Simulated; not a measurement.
# Diamond-structure Si, size series (64 atoms): a short ab initio trajectory, part 2 of 2

How do the atoms of diamond-structure Si, size series (64 atoms) move, and what local order do they keep?

Kohn-Sham DFT, LDA, PAW (set soft_2), plane waves.

The cell: 64 Si. Only the Γ point is sampled, in a cell whose shortest periodic width is 11 Å.

So far. Step 2 (Dynamics at 300 K): Over the second half of 968 fs the temperature averages 299 K with swings of 25 K r.m.s. The conserved energy stays within 0.14 meV/atom, peak to peak. The atoms reach a mean square displacement of 0.012 Å² at the end; the farthest move is 0.20 Å. Over this window the atoms only vibrate about their places. The run spans 0.97 ps, too short for its means to be equilibrium values.

**4. Single point at the last frame**

The last frame is solved once more, with the analyses that the dynamics left out.

Contents of input.yaml:

```yaml
crystal:
  lattice:
    - [10.862, 0.0, 0.0]
    - [0.0, 10.862, 0.0]
    - [0.0, 0.0, 10.862]
  atoms:
    - { symbol: Si, position: [0.00459, 0.00299, 0.99592] }
    - { symbol: Si, position: [0.11933, 0.12619, 0.13047] }
    - { symbol: Si, position: [0.98962, 0.24962, 0.2501] }
    - { symbol: Si, position: [0.11605, 0.37088, 0.37565] }
    [... 54 atom lines left out ...]
    - { symbol: Si, position: [0.50292, 0.76495, 0.74569] }
    - { symbol: Si, position: [0.62405, 0.87582, 0.88656] }
    - { symbol: Si, position: [0.74293, 0.49654, 0.76262] }
    - { symbol: Si, position: [0.8683, 0.61681, 0.87172] }
    - { symbol: Si, position: [0.7535, 0.74879, 0.50311] }
    - { symbol: Si, position: [0.88416, 0.8735, 0.62758] }
kpoints:
  mp_grid: { grid: [1, 1, 1] }
hamiltonian:
  xc: lda
scf:
  occupations: { method: fermi_dirac, width: 0.05 }
output:
  forces: true
  stress: true
  populations: true
  dos:
    method: { smearing: { sigma: 0.15 } }
    de: 0.1
    projected: { site_lists: { Si: [Si] } }
  eigenvalues: true
  write_density: true
  write_potential: true
  volumetric_format: npy
```

Command:

```
$ dft run input.yaml --threads 4 --pin off --max-ram 8192MiB --backend cpu --events-out ev --progress --plain --runs-dir out
```

Log:

```text
[...]
Crystal: 64 atoms, lattice volume = 1281.532 Å³
Basis set: ecut = 420 eV, 25173 PW (Γ)
Bands: 192, of which v1, the nominal top of the filled ones, is band 128 counted from 1 (127 counted from 0)
Symmetry: 1 space group operations
[...]
k-points: 1
[...]
SCF iter   1: F=—  HF=-38944.073147 eV  |F-HF|=—  |Δ(HF+E_count)|=         —  Δρ=3.89e-3  dr2=2.03e-1  ethr=1.77e-3  ⟨swp⟩=7.0  Hψ=974  notcnv=0  defer=18
[...]
SCF iter   7: F=-38943.977413 eV  HF=-38943.977413 eV  |F-HF|=7.85e-9  |Δ(HF+E_count)|=   3.78e-8  Δρ=7.64e-7  dr2=1.74e-8  ethr=3.91e-11  ⟨swp⟩=30.0  Hψ=1889  notcnv=0
SCF 1 converged in 7 iterations: F = -38943.977413 eV  dr2 = 1.74e-8
[...]
SCF converged after 7 iterations
Free energy (F): -38943.977413 eV
[...]
Internal energy: -38943.940685 eV  (E = F + TS)
E sigma→0 (E₀):  -38943.959049 eV
Entropy (-TS):   -0.036728 eV (-0.574 meV/atom)
Fermi energy:    6.373073 eV
[...]
--- Forces (eV/Å), atoms counted from 1 ---
  atom   1  Si    -0.12615002    -0.14823232     0.63954888
  atom   2  Si     0.83450132     0.08628799    -0.52045065
  atom   3  Si     0.65942696     0.38518442    -0.47524529
  atom   4  Si     0.15502682    -0.18205803    -0.34034823
  atom   5  Si    -0.94246451    -1.15981929     0.21978188
  atom   6  Si     0.73130372    -0.38565098    -0.49492796
  atom   7  Si    -0.49372262     0.73079583     0.97449814
  atom   8  Si    -0.50567031    -0.84832989     0.68703182
  atom   9  Si    -0.13293359    -0.59696333    -0.52074654
  atom  10  Si    -0.50676018     0.27923841     0.72450257
  atom  11  Si     0.25915712     0.62604009    -0.60917264
  atom  12  Si    -0.58830932    -0.66534121     0.29465852
  atom  13  Si     0.37423482     0.86776895     0.32194300
  atom  14  Si    -0.15310929    -0.42075285    -0.47680578
[...]
atom  63  Si     0.07680439     0.31129136     0.16913488
  atom  64  Si    -0.29744556     0.05662041    -0.24257895
  max |Σ_I F_I| component: 2.89e-5 eV/Å
--- Stress (GPa, compression-positive) ---
       -0.472164      -0.345831      -0.147899
       -0.345831      -0.487758       0.165109
       -0.147899       0.165109      -0.485264
  P = ⅓ Tr σ = -0.4817 GPa (-4.817 kbar)
--- Band table (eV) ---
[...]
--- Löwdin populations: 64 sites ---
  site symbol       q [e]
     0     Si      3.9600
     1     Si      3.9676
     2     Si      3.9606
[...]
63     Si      3.9676
  spilling = 0.008982 (of n_electrons = 256.000000)
```

Elapsed: 12 s, on 4 threads of Intel Xeon Platinum 8488C (Sapphire Rapids), shared host; peak memory 0.99 GiB; 30 s of CPU time.

Numbers from this run:

```yaml
free_energy: -38943.9774 eV
free_energy_per_atom: -608.4996 eV/atom
scf_cycles: 7
pressure: -0.4817 GPa
r_m_s_force_component: 0.608 eV/Å
longest_force: 2.284 eV/Å
fermi_energy: 6.373 eV
spacing_of_highest_filled_and_lowest_empty_level: 0.415 eV
levels_partly_filled_by_over_2_per_cent: 1
spilling_of_the_projection: 0.008982
```

Length of the force by element:

| element | coordination | atoms | mean length of the force (eV/Å) | spread | least | most |
| --- | --- | --- | --- | --- | --- | --- |
| Si | all | 64 | 0.959 | 0.435 | 0.114 | 2.28 |

The mean of these charges, 0.036 e, is only the charge that the projection spills.

Löwdin charges by element (they lack the spilled electrons, 0.036 e an atom on average):

| element | coordination | atoms | mean charge (e) | spread | least | most |
| --- | --- | --- | --- | --- | --- | --- |
| Si | all | 64 | 0.0359 | 0.0058 | 0.0251 | 0.0501 |

Density of states as counts of states in windows of 1 eV (from the Fermi level), total and the larger projections:

| from (eV) | to (eV) | total | Si p | Si s |
| --- | --- | --- | --- | --- |
| -14 | -13 | 0.0 | 0.0 | 0.0 |
| -13 | -12 | 2.0 | 0.0 | 2.0 |
| -12 | -11 | 11.5 | 3.1 | 8.3 |
| -11 | -10 | 25.1 | 7.6 | 17.5 |
| -10 | -9 | 7.4 | 1.7 | 5.6 |
| -9 | -8 | 19.0 | 7.6 | 11.3 |
| -8 | -7 | 24.9 | 12.4 | 12.4 |
| -7 | -6 | 1.7 | 1.0 | 0.7 |
| -6 | -5 | 22.3 | 12.5 | 9.6 |
| -5 | -4 | 40.7 | 38.3 | 2.2 |
| -4 | -3 | 30.3 | 25.0 | 5.0 |
| -3 | -2 | 23.8 | 23.5 | 0.1 |
| -2 | -1 | 41.2 | 40.5 | 0.1 |
| -1 | 0 | 6.1 | 5.7 | 0.1 |
| 0 | 1 | 25.6 | 14.6 | 8.1 |
| 1 | 2 | 18.6 | 9.8 | 6.5 |
| 2 | 3 | 40.4 | 23.6 | 7.0 |
| 3 | 4 | 29.3 | 16.3 | 0.5 |

The levels nearest the highest filled one (over half full), pooled over k-points and spins:

| level less the highest filled one (eV) | occupation |
| --- | --- |
| -1.17 | 2 |
| -1.16 | 2 |
| -1.07 | 2 |
| -0.134 | 2.00 |
| -0.0535 | 1.98 |
| 0 | 1.95 |
| 0.415 | 0.021 |
| 0.430 | 0.016 |
| 0.441 | 0.012 |
| 0.456 | 0.009 |
| 0.490 | 0.005 |
| 0.512 | 0.003 |

Valence density in the ac plane at fractional y = 0.002, with atoms of Si within 0.2 Å of it. It is the smooth field of the valence electrons, not physical close to the nuclei.

Ten even steps from '0' (0.02 e/Å³) to '9' (0.43 e/Å³), each cell a mean:
```
3686210000136985786310000013795
8875210001235788765321101124688
5543322223344444333333233334455
1122345666643211112245677764321
0012468789752100001247868974210
0002486238842000001258623774100
0002588448742000001358845873100
0112579988642110012357888753211
2233455555443322233344444333333
6654332222234555555432111123467
7886311000135898886421000013698
1586310000125973487410000013684
4685210000125862487410000013686
8864211001124787896421000123578
4433222222233445554322222233344
1112345666532211122234566543211
0001368778742100001247878863100
0001477316852000001368524863100
0002478548852000001369635973100
0112467888642111112368988864211
2233334444333333333445555544332
6654321111234677875432111223566
7885210000125875797421000113688
2586210000126841387310000013784
```
Columns run along a (10.9 Å), rows up along c (10.9 Å). Atoms in or near the plane, at fractional coordinates: Si at (0.00, 0.00), Si at (0.25, 0.25), Si at (0.00, 0.50), Si at (0.24, 0.75), Si at (0.49, 0.01), Si at (0.75, 0.24), Si at (0.50, 0.49), Si at (0.76, 0.75).

Electrostatic potential energy in the ac plane at fractional y = 0.002, with atoms of Si within 0.2 Å of it. With pseudopotentials it is smooth inside the atoms' cores, unlike the true potential.

Ten even steps from '_' (-53 eV) to '@' (10 eV), each cell a mean:
```
__..++%%@@@@@@@@@@@@@@@@@@##--..::**%%@@@@@@@@@@@@@@@@@@%%++..
++**%%@@@@@@@@@@@@@@@@@@@@%%%%####%%@@@@@@@@@@@@@@@@@@@@@@%%**
@@@@@@@@@@@@@@@@@@@@@@@@@@@@@@@@@@@@@@@@@@@@@@@@@@@@@@@@@@@@@@
@@@@@@@@@@@@%%%%%%@@@@@@@@@@@@@@@@@@@@@@@@@@%%%%%%%%@@@@@@@@@@
@@@@@@@@@@%%++--==**%%@@@@@@@@@@@@@@@@@@@@%%==::--**%%@@@@@@@@
@@@@@@@@@@**::____--##@@@@@@@@@@@@@@@@@@@@**..____--##@@@@@@@@
@@@@@@@@@@##::____==%%@@@@@@@@@@@@@@@@@@@@##--__..==%%@@@@@@@@
@@@@@@@@@@%%##++**##@@@@@@@@@@@@@@@@@@@@@@%%##****%%@@@@@@@@@@
@@@@@@@@@@@@@@@@@@@@@@@@@@@@@@@@@@@@@@@@@@@@@@@@@@@@@@@@@@@@@@
%%%%@@@@@@@@@@@@@@@@@@@@@@@@@@@@@@@@@@@@@@@@@@@@@@@@@@@@@@@@%%
::==##@@@@@@@@@@@@@@@@@@@@%%**++++##@@@@@@@@@@@@@@@@@@@@%%##--
____++%%@@@@@@@@@@@@@@@@@@**::____--%%@@@@@@@@@@@@@@@@@@%%==__
__::**%%@@@@@@@@@@@@@@@@@@**..____--%%@@@@@@@@@@@@@@@@@@%%++..
**##%%@@@@@@@@@@@@@@@@@@@@%%**====##%%@@@@@@@@@@@@@@@@@@@@%%**
@@@@@@@@@@@@@@@@@@@@@@@@@@@@@@%%%%@@@@@@@@@@@@@@@@@@@@@@@@@@@@
@@@@@@@@@@@@@@%%%%%%@@@@@@@@@@@@@@@@@@@@@@@@%%%%%%@@@@@@@@@@@@
@@@@@@@@@@%%**--::++%%@@@@@@@@@@@@@@@@@@@@%%++--++##@@@@@@@@@@
@@@@@@@@@@##::____..**@@@@@@@@@@@@@@@@@@%%++______==%%@@@@@@@@
@@@@@@@@@@%%==..__--##@@@@@@@@@@@@@@@@@@%%**..__..++%%@@@@@@@@
@@@@@@@@@@@@%%****##%%@@@@@@@@@@@@@@@@@@@@%%**==++%%@@@@@@@@@@
@@@@@@@@@@@@@@@@@@@@@@@@@@@@@@@@@@@@@@@@@@@@@@@@@@@@@@@@@@@@@@
%%%%@@@@@@@@@@@@@@@@@@@@@@%%######%%@@@@@@@@@@@@@@@@@@@@@@@@%%
--++##@@@@@@@@@@@@@@@@@@@@**--..::**%%@@@@@@@@@@@@@@@@@@@@##==
__..++%%@@@@@@@@@@@@@@@@%%++______==%%@@@@@@@@@@@@@@@@@@%%==__
```
Columns run along a (10.9 Å; values clipped at the 3rd and 97th percentile), rows up along c (10.9 Å). Atoms in or near the plane, at fractional coordinates: Si at (0.00, 0.00), Si at (0.25, 0.25), Si at (0.00, 0.50), Si at (0.24, 0.75), Si at (0.49, 0.01), Si at (0.75, 0.24), Si at (0.50, 0.49), Si at (0.76, 0.75).

Löwdin charges run from +0.03 to +0.05 e, about a mean that is the spilled charge alone. The largest share in the top eV of filled states is Si p (99 % of the projected weight), and in the lowest eV of empty states Si p (58 % of the projected weight).

A closer look about Si20, which bears the longest force: 8 atoms, nearest first, numbered in the order of the input, with positions taken from that point.

| atom | x | y | z | distance (Å) | bonds | Löwdin charge (e) | Fx | Fy | Fz (eV/Å) |
| --- | --- | --- | --- | --- | --- | --- | --- | --- | --- |
| Si20 | 0.00 | 0.00 | 0.00 | 0.00 | 4 | 0.03 | 0.84 | 2.11 | 0.25 |
| Si19 | -1.27 | -1.12 | -1.43 | 2.21 | 4 | 0.04 | -1.03 | -1.41 | 0.09 |
| Si31 | 1.34 | -1.27 | 1.35 | 2.29 | 4 | 0.04 | 1.05 | -0.23 | 0.03 |
| Si9 | -1.30 | 1.52 | 1.32 | 2.40 | 4 | 0.04 | -0.13 | -0.60 | -0.52 |
| Si5 | 1.42 | 1.53 | -1.39 | 2.50 | 4 | 0.03 | -0.94 | -1.16 | 0.22 |
| Si54 | -2.64 | -2.58 | -0.03 | 3.69 | 4 | 0.04 | -0.27 | 0.25 | -1.24 |
| Si64 | -2.59 | 0.09 | 2.69 | 3.74 | 4 | 0.03 | -0.30 | 0.06 | -0.24 |
| Si18 | 0.00 | -2.57 | -2.74 | 3.76 | 4 | 0.04 | -0.10 | -0.07 | -0.16 |

The column of bonds counts only the pairs Si-Si within 2.83 Å; other neighbours, such as metal atoms beside each other in a compound, aren't counted, and periodic images can show an atom twice.

**5. Summary of results**

```
mean temperature, second half                                : 299.3 K
temperature swing, second half                               : 25.06 K
slope of the conserved energy against time, by least squares : -0.004 meV/atom/ps
free energy per atom                                         : -608.4996 eV/atom
density                                                      : 2.329 g/cm³
pressure                                                     : -0.4817 GPa
r.m.s. force component                                       : 0.608 eV/Å
spacing of highest filled and lowest empty level             : 0.415 eV
wall time of the 2 DFT runs                                  : 27 min
```

In words: Over the second half of 968 fs the temperature averages 299 K with swings of 25 K r.m.s. The conserved energy stays within 0.14 meV/atom, peak to peak. The run spans 0.97 ps, too short for its means to be equilibrium values. With the cutoffs above, all Si atoms have 4 bonded neighbours. Between filled and empty levels lie 0.415 eV at Γ alone; the mesh holds the band edges only if they fold onto it, so the gap at this level can be narrower or closed, while local or semilocal functionals tend to narrow gaps against experiment. 1 level is partly filled, by over 2 %, under the smearing.

What to keep in mind: The pressure of a single frame lacks the kinetic term, about 0.21 GPa here.

[Logs are printed without paths, hosts, clocks, repeated set-up lines and the standing remarks that a program may print on its own settings, such as how far it seeks lower states.]

[Hosts, paths, dates, database ids (printed as entryN), source tags and the programs' standing remarks are cut or masked in the printed files.]
